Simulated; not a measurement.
**NiI2 monolayer: which magnetic order is lowest**

A self-consistent run ends on one state, which hangs on the start. Several orders of NiI2 monolayer are therefore started and their energies compared.

Method: LDA with U = 6 eV on Ni d; plane-wave spin-polarised DFT, collinear, PAW, relaxation of atoms; PAW set soft_1.

**1. The starting structure**

The cell holds 3 atoms: 1 Ni and 2 I. Its edges and angles: a = 3.892 Å, b = 3.892 Å, c = 18.272 Å, α = 90.0°, β = 90.0°, γ = 120.0°. It derives from NiI2. one layer cut from the bulk crystal, unrelaxed, 15 A of vacuum. Vacuum lies along c.

**2. A first, coarse relaxation**

The free atoms are relaxed at fixed cell.

input.yaml reads:

```yaml
crystal:
  lattice:
    - [3.892, 0.0, 0.0]
    - [-1.946, 3.370571, 0.0]
    - [0.0, 0.0, 18.272333]
  atoms:
    - { symbol: Ni, position: [0.0, 0.0, 0.5], spin: 2.0 }
    - { symbol: I, position: [0.666667, 0.333333, 0.589543] }
    - { symbol: I, position: [0.333333, 0.666667, 0.410457] }
magnetization:
  spin_polarized: true
kpoints:
  mp_grid: { grid: [6, 6, 1] }
hamiltonian:
  xc: lda
  hubbard:
    sites: [{ species: Ni, l: d, u_eff: 6.0 }]
    projectors: ortho-atomic
  pseudopotentials: { kind: paw, paw: { folder: soft_1 }, xc_functional: pbe }
scf:
  occupations: { method: fermi_dirac, width: 0.02 }
  lower_state_search: "off"
relax:
  adjacent_minimum: "off"
  f_tol: 0.05
  max_steps: 40
```

The run is started by

```
$ dft run input.yaml --threads 4 --pin off --max-ram 8192MiB --backend cpu --events-out ev --progress --plain --runs-dir out
```

Numbers of over 12 decimals in the logs are rounded to 6 here.

The program printed:

```text
Warning: the atoms were moved onto the symmetric positions of the space group found under crystal.symmetry.tolerance 1.0e-5 (fractional; no operation is sought that the atoms, as they stand in a round, miss by more than twice it, and no atom is moved by as much as it), and the run uses the moved positions. Before a round's move an operation carried an atom to 3.89e-6 Å from where it should land, the largest such dist [...]
Engine: dft, aarch64-unknown-linux-gnu
Pseudopotentials: kind: paw
Pseudopotential: Ni, paw, valence charge 18, recommended cutoff 420 eV (normal), soft_1/Ni.paw
Pseudopotential: I, paw, valence charge 17, recommended cutoff 420 eV (normal), soft_1/I.paw
Functional definition: SPW92
  exchange = slater_x
  correlation = pw_c
Crystal: 3 atoms, lattice volume = 239.701 Å³
Basis set: ecut = 420 eV, 4741 PW (Γ)
Bands: 33, of which v1, the nominal top of the filled ones, is band 26 counted from 1 (25 counted from 0)
Symmetry: 12 space group operations
Space group: P-3m1 (ITA 164), of the structure as read, at distance tolerance 6.2e-5 Å
Magnetic group: BNS 164.85 (UNI 1315), of the structure as read, at distance tolerance 6.2e-5 Å
k-points: 7 of 36
Non-local potential: Ni, projectors of the file, l = 0: 3, l = 1: 2, l = 2: 3, l = 3: 1
Non-local potential: I, projectors of the file, l = 0: 2, l = 1: 2, l = 2: 2, l = 3: 1
PAW form: soft (Blöchl's): semilocal exchange-correlation on the pseudo side does not see the compensation charge
PAW frozen core: Ni, regenerated for the run's functional, and the local potential with it (the file was generated under x = pbe(κ = 0.804, μ = 0.219515), c = pbe(β = 0.066725))
PAW frozen core: I, regenerated for the run's functional, and the local potential with it (the file was generated under x = pbe(κ = 0.804, μ = 0.219515), c = pbe(β = 0.066725))
PAW one-centre angular grid: Ni, 590 points (default); XC on 64 Gauss nodes
PAW one-centre angular grid: I, 590 points (default); XC on 64 Gauss nodes
Initial density: superposition of atomic densities (neutral atoms: chi_scale 0, normalization atom)
Starting moments: Σ|m| = 2 μB on 1 of 3 sites
Initial wavefunctions: pseudopotential atomic-orbital guess
Functional: x = slater, c = lda
SCF iter   1: F=—  HF=-20483.583899 eV  |F-HF|=—  |Δ(HF+E_count)|=         —  Δρ=9.21e-2 (↑7.02e-3 ↓9.21e-2)  dr2=1.93e1  dr2_m=5.10e0  M=0.933 μB ∫|m|=0.972 μB  β_m=0.30  ethr=3.10e-3  ⟨swp⟩=13.1  Hψ=2716  notcnv=0
preconditioner: auto → Resta (q_TF=auto, 2.115 Å⁻¹)  ε∞=2.3  [insulator: Δε(μ)=0.053 eV  Ē_g=10.506 eV  σ=0.020 eV  W_gap=0.57  n_scr=42 (ndim 8)  ℏωp=11.7 eV  f_vac=0.625  D(μ)=4.64/eV (n_scr^D=16)  ε∞_Penn≈2.3  vacuum switching on, ρ_ref=8.0e-3 e/Å³]
spin=Collinear: Resta preconditioning applied to the charge; magnetization (m = ρ↑ − ρ↓) channel mixes plain (no charge-response kernel on spin).
SCF iter   2: F=—  HF=-20484.128194 eV  |F-HF|=—  |Δ(HF+E_count)|=   5.44e-1  Δρ=4.88e-2 (↑4.88e-2 ↓4.42e-2)  dr2=1.41e1  dr2_m=2.15e-1  M=2.000 μB ∫|m|=2.127 μB  β_m=0.30  ethr=3.10e-3  ⟨swp⟩=4.6  Hψ=1234  notcnv=0  defer=24
SCF iter   3: F=—  HF=-20482.860227 eV  |F-HF|=—  |Δ(HF+E_count)|=    1.27e0  Δρ=2.27e-2 (↑2.27e-2 ↓1.25e-2)  dr2=9.06e-1  dr2_m=3.86e-1  M=2.000 μB ∫|m|=2.051 μB  β_m=0.30  ethr=3.10e-3  ⟨swp⟩=3.6  Hψ=1100  notcnv=0  defer=22
Mixer restart at iter 3: flushing history
spin-set hold released at iteration 3 (the charge has settled, or the pull on large starting moments outlasts its swing): the magnetisation degrees of freedom join the quasi-Newton model from the next iteration; the mixer history was flushed
SCF iter   4: F=—  HF=-20483.116849 eV  |F-HF|=—  |Δ(HF+E_count)|=   2.57e-1  Δρ=2.21e-2 (↑9.70e-3 ↓2.21e-2)  dr2=3.44e-1  dr2_m=5.33e-1  M=2.000 μB ∫|m|=2.034 μB  β_m=0.37  ethr=1.74e-3  ⟨swp⟩=2.7  Hψ=809  notcnv=0  defer=24
[...]
iter 10 did not close the SCF: its close was put off for the exchange–correlation potential of the local minority spin (scf_convergence_deferred on its scf_iter line)
SCF iter  10: F=-20483.420348 eV  HF=-20483.420357 eV  |F-HF|=9.08e-6  |Δ(HF+E_count)|=   5.25e-5  Δρ=9.99e-5 (↑5.53e-5 ↓9.99e-5)  dr2=2.87e-5  dr2_m=1.03e-5  M=2.000 μB ∫|m|=2.037 μB  β_m=0.96  ethr=5.88e-8  ⟨swp⟩=2.8  Hψ=1747  notcnv=0
iter 11 did not close the SCF: its close was put off for an unfilled level that stood over its bar (scf_convergence_deferred on its scf_iter line)
SCF iter  11: F=-20483.420387 eV  HF=-20483.420390 eV  |F-HF|=2.76e-6  |Δ(HF+E_count)|=   3.29e-5  Δρ=1.74e-5 (↑1.74e-5 ↓1.66e-5)  dr2=1.81e-6  dr2_m=2.97e-7  M=2.000 μB ∫|m|=2.037 μB  β_m=0.86  ethr=5.52e-8  ⟨swp⟩=2.0  Hψ=1643  notcnv=0
iter 12 did not close the SCF: its close was put off for an unfilled level that stood over its bar (scf_convergence_deferred on its scf_iter line)
SCF iter  12: F=-20483.420388 eV  HF=-20483.420389 eV  |F-HF|=5.50e-7  |Δ(HF+E_count)|=   8.17e-7  Δρ=1.59e-5 (↑2.50e-6 ↓1.59e-5)  dr2=9.14e-7  dr2_m=1.34e-7  M=2.000 μB ∫|m|=2.037 μB  β_m=0.91  ethr=3.48e-9  ⟨swp⟩=1.9  Hψ=1302  notcnv=0
iter 13 did not close the SCF: its close was put off for an unfilled level that stood over its bar (scf_convergence_deferred on its scf_iter line)
SCF iter  13: F=-20483.420389 eV  HF=-20483.420389 eV  |F-HF|=9.71e-8  |Δ(HF+E_count)|=   2.30e-8  Δρ=5.96e-6 (↑1.56e-6 ↓5.96e-6)  dr2=1.28e-7  dr2_m=1.25e-8  M=2.000 μB ∫|m|=2.037 μB  β_m=0.96  ethr=1.76e-9  ⟨swp⟩=1.1  Hψ=1043  notcnv=0
SCF iter  14: F=-20483.420389 eV  HF=-20483.420389 eV  |F-HF|=3.15e-8  |Δ(HF+E_count)|=   4.02e-9  Δρ=3.37e-6 (↑8.08e-7 ↓3.37e-6)  dr2=3.86e-8  dr2_m=3.89e-9  M=2.000 μB ∫|m|=2.037 μB  ethr=2.46e-10  ⟨swp⟩=1.0  Hψ=1087  notcnv=0
SCF 1 converged in 14 iterations: F = -20483.420389 eV  dr2 = 3.86e-8
[...]
relax step   1: F+E_penalty+E_count = -20483.42038872 eV  Δ(F+E_penalty+E_count) = +0.000e0 eV  max|allowed force component| = 8.567e-1 eV/Å  Δτ_max = 0.0000 Å  (14 SCF iters, dr2 threshold 6.25e-5 eV, accepted)
[...]
relax step   2: F+E_penalty+E_count = -20483.53085969 eV  Δ(F+E_penalty+E_count) = -1.105e-1 eV  max|allowed force component| = 3.847e-1 eV/Å  Δτ_max = 0.1950 Å  (7 SCF iters, dr2 threshold 4.59e-5 eV, accepted)
[...]
relax step   4: F+E_penalty+E_count = -20483.55027673 eV  Δ(F+E_penalty+E_count) = -9.270e-4 eV  max|allowed force component| = 4.055e-3 eV/Å  Δτ_max = 0.0109 Å  (6 SCF iters, accepted)
SCF converged after 6 iterations
Magnetization: 2.0000 μB (27.0000 up, 25.0000 down)
Absolute magnetization: 2.0360 μB (∫|ρ↑−ρ↓|, with the PAW one-centre terms)
Spin contamination: 0.0034 ħ² per cell (⟨S²⟩ above its minimum at these occupations)
Per-site moments (μB) at R_I (Å): [(1.358881, 1.112909), (0.188560, 1.112909), (0.188560, 1.112909)]
Free energy (F): -20483.550277 eV
Harris-Foulkes:  -20483.550277 eV  (|F-HF|=2.57e-8)
Internal energy: -20483.550277 eV  (E = F + TS)
E sigma→0 (E₀):  -20483.550277 eV
Fermi energy:    -0.386851 eV
--- Per-component energies (eV) ---
  E_band       = -1636.179990
  E_kinetic    = 656.734515
  E_local      = -39869.647404  (includes V_loc(G=0)·N_el)
  E_nonlocal   = 134.998443
  E_hartree    = 19547.675274
  E_xc         = -325.272534
  E_vxc        = -365.607205  (∫ρ·V_xc dr)
  E_hubbard    = 1.547659  (on-site DFT+U / exact-exchange correction)
  E_vhub       = -22.908171  (the Hubbard potential's part of the band-sum identity)
  E_paw        = -10846.762900  (= ΣΔE_a)
  E_vpaw       = -1265.088576  (= ΣTr[D̂ρ^β])
  E_aug_tail   = -0.003997  (compensation charges beyond the density's cutoff)
  E_ewald      = 10215.184162
  E_core_change = 1.996502  (= ΣΔE_core)
  E_smearing   = -0.000000  (= −TS)
  E_closure    = 0.000000  (closes the sum)
  Σ components = -20483.550277   (vs F -20483.550277, Δ=0.00e0)
--- Forces (eV/Å), atoms counted from 1 ---
  atom   1  Ni     0.00000000    -0.00000000     0.00000000
  atom   2  I     -0.00000000    -0.00000000    -0.00405519
  atom   3  I      0.00000000     0.00000000     0.00405519
  max |Σ_I F_I| component: 4.63e-18 eV/Å
Occupation matrices written to <dir>
--- Relaxed structure (4 steps of the walk, 4 accepted, 0 SCFs on fresh bases) ---
  F+E_penalty+E_count = -20483.55027673 eV   max|allowed force component| = 4.055e-3 eV/Å
  atoms:
    - { symbol: Ni, position: [0, 0, 0.500000] }
    - { symbol: I, position: [0.666667, 0.333333, 0.581722] }
    - { symbol: I, position: [0.333333, 0.666667, 0.418278] }
```

Elapsed: 13 s, on 4 threads of Arm Neoverse N1, shared host; peak memory 0.54 GiB.

Step by step:

| step | energy less that of the first step (eV) | largest force component (eV/Å) |
| --- | --- | --- |
| 1 | 0.0000 | 0.8567 |
| 2 | -0.1105 | 0.3847 |
| 3 | -0.1290 | 0.0804 |
| 4 | -0.1299 | 0.0041 |

The run keeps the 12 symmetry operations that it works with, so distortions that break them were not tested.

The atoms that moved most (Å):

| atom | dx | dy | dz | length |
| --- | --- | --- | --- | --- |
| I2 | 0.000 | 0.000 | -0.143 | 0.143 |
| I3 | 0.000 | 0.000 | 0.143 | 0.143 |

The relaxed structure:

```xyz
3
Lattice="3.8920 0.0000 0.0000 -1.9460 3.3706 0.0000 0.0000 0.0000 18.2723" Properties=species:S:1:pos:R:3
Ni    0.0000    0.0000    9.1362
I     1.9460    1.1235   10.6294
I     0.0000    2.2470    7.6429
```

The relaxation ends 43 meV an atom lower, with a largest force component of 0.0041 eV/Å.

**3. Relaxation**

Starting from the last geometry, the atoms are relaxed further.

input.yaml, the sections that differ from step 2:

```yaml
crystal:
  lattice:
    - [3.89200007, 0.0, 0.0]
    - [-1.94600004, 3.37057094, 0.0]
    - [0.0, 0.0, 18.272333]
  atoms:
    - { symbol: Ni, position: [0.0, 0.0, 0.5], spin: 2.0 }
    - { symbol: I, position: [0.66666667, 0.33333333, 0.58172156] }
    - { symbol: I, position: [0.33333333, 0.66666667, 0.41827844] }
kpoints:
  mp_grid: { grid: [8, 8, 1] }
relax:
  adjacent_minimum: "off"
  f_tol: 0.01
  max_steps: 60
# magnetization, hamiltonian, scf: as in step 2
```

The program printed:

```text
[...]
Crystal: 3 atoms, lattice volume = 239.701 Å³
Basis set: ecut = 420 eV, 4741 PW (Γ)
Bands: 33, of which v1, the nominal top of the filled ones, is band 26 counted from 1 (25 counted from 0)
Symmetry: 12 space group operations
[...]
k-points: 10 of 64
[...]
Starting moments: Σ|m| = 2 μB on 1 of 3 sites
[...]
SCF iter   1: F=—  HF=-20483.762501 eV  |F-HF|=—  |Δ(HF+E_count)|=         —  Δρ=8.72e-2 (↑6.70e-3 ↓8.72e-2)  dr2=1.71e1  dr2_m=4.65e0  M=1.229 μB ∫|m|=1.260 μB  β_m=0.30  ethr=3.10e-3  ⟨swp⟩=13.6  Hψ=4012  notcnv=0  defer=1
[...]
SCF iter  12: F=-20483.553876 eV  HF=-20483.553876 eV  |F-HF|=1.61e-9  |Δ(HF+E_count)|=   1.18e-7  Δρ=2.78e-6 (↑1.17e-6 ↓2.78e-6)  dr2=1.15e-8  dr2_m=4.93e-9  M=2.000 μB ∫|m|=2.037 μB  ethr=7.64e-10  ⟨swp⟩=1.9  Hψ=2241  notcnv=0
SCF 1 converged in 12 iterations: F = -20483.553876 eV  dr2 = 1.15e-8
[...]
relax step   1: F+E_penalty+E_count = -20483.55387633 eV  Δ(F+E_penalty+E_count) = +0.000e0 eV  max|allowed force component| = 4.121e-3 eV/Å  Δτ_max = 0.0000 Å  (12 SCF iters, dr2 threshold 2.50e-6 eV, accepted)
[...]
SCF 2 converged in 2 iterations: F = -20483.553876 eV  dr2 = 4.67e-9
relax step   2: F+E_penalty+E_count = -20483.55387634 eV  Δ(F+E_penalty+E_count) = -9.673e-9 eV  max|allowed force component| = 4.104e-3 eV/Å  Δτ_max = 0.0000 Å  (2 SCF iters, accepted)
SCF converged after 2 iterations
Magnetization: 2.0000 μB (27.0000 up, 25.0000 down)
Absolute magnetization: 2.0354 μB (∫|ρ↑−ρ↓|, with the PAW one-centre terms)
[...]
Per-site moments (μB) at R_I (Å): [(1.357723, 1.112909), (0.188791, 1.112909), (0.188791, 1.112909)]
Free energy (F): -20483.553876 eV
[...]
Internal energy: -20483.553876 eV  (E = F + TS)
E sigma→0 (E₀):  -20483.553876 eV
Fermi energy:    -0.425841 eV
[...]
--- Forces (eV/Å), atoms counted from 1 ---
  atom   1  Ni     0.00000000     0.00000000     0.00000000
  atom   2  I     -0.00000000    -0.00000000    -0.00410378
  atom   3  I     -0.00000000     0.00000000     0.00410378
  max |Σ_I F_I| component: 3.24e-17 eV/Å
Occupation matrices written to <dir>
--- Relaxed structure (2 steps of the walk, 2 accepted, 0 SCFs on fresh bases) ---
  F+E_penalty+E_count = -20483.55387634 eV   max|allowed force component| = 4.104e-3 eV/Å
  atoms:
    - { symbol: Ni, position: [0.0, 0.0, 0.5] }
    - { symbol: I, position: [0.666667, 0.333333, 0.58172156] }
    - { symbol: I, position: [0.333333, 0.666667, 0.418278] }
```

Wall time 8.8 s (4 threads); peak memory 0.58 GiB; 32 s of CPU time.

Hardly anything moved in the relaxation; the energy changed by under 0.2 meV an atom.

[end of part 1 of 2]

[Logs and program files are shortened in this print: banners, set-up blocks, solver, clock and traceback lines can be left out without a mark of their own.]

[Logs are printed without paths, hosts, clocks, repeated set-up lines and the standing remarks that a program may print on its own settings, such as how far it seeks lower states.]

[Hosts, paths, dates, database ids (printed as entryN), source tags and the programs' standing remarks are cut or masked in the printed files.]

[Where a cell is said to come from a database of computed structures, the database is the Materials Project.]
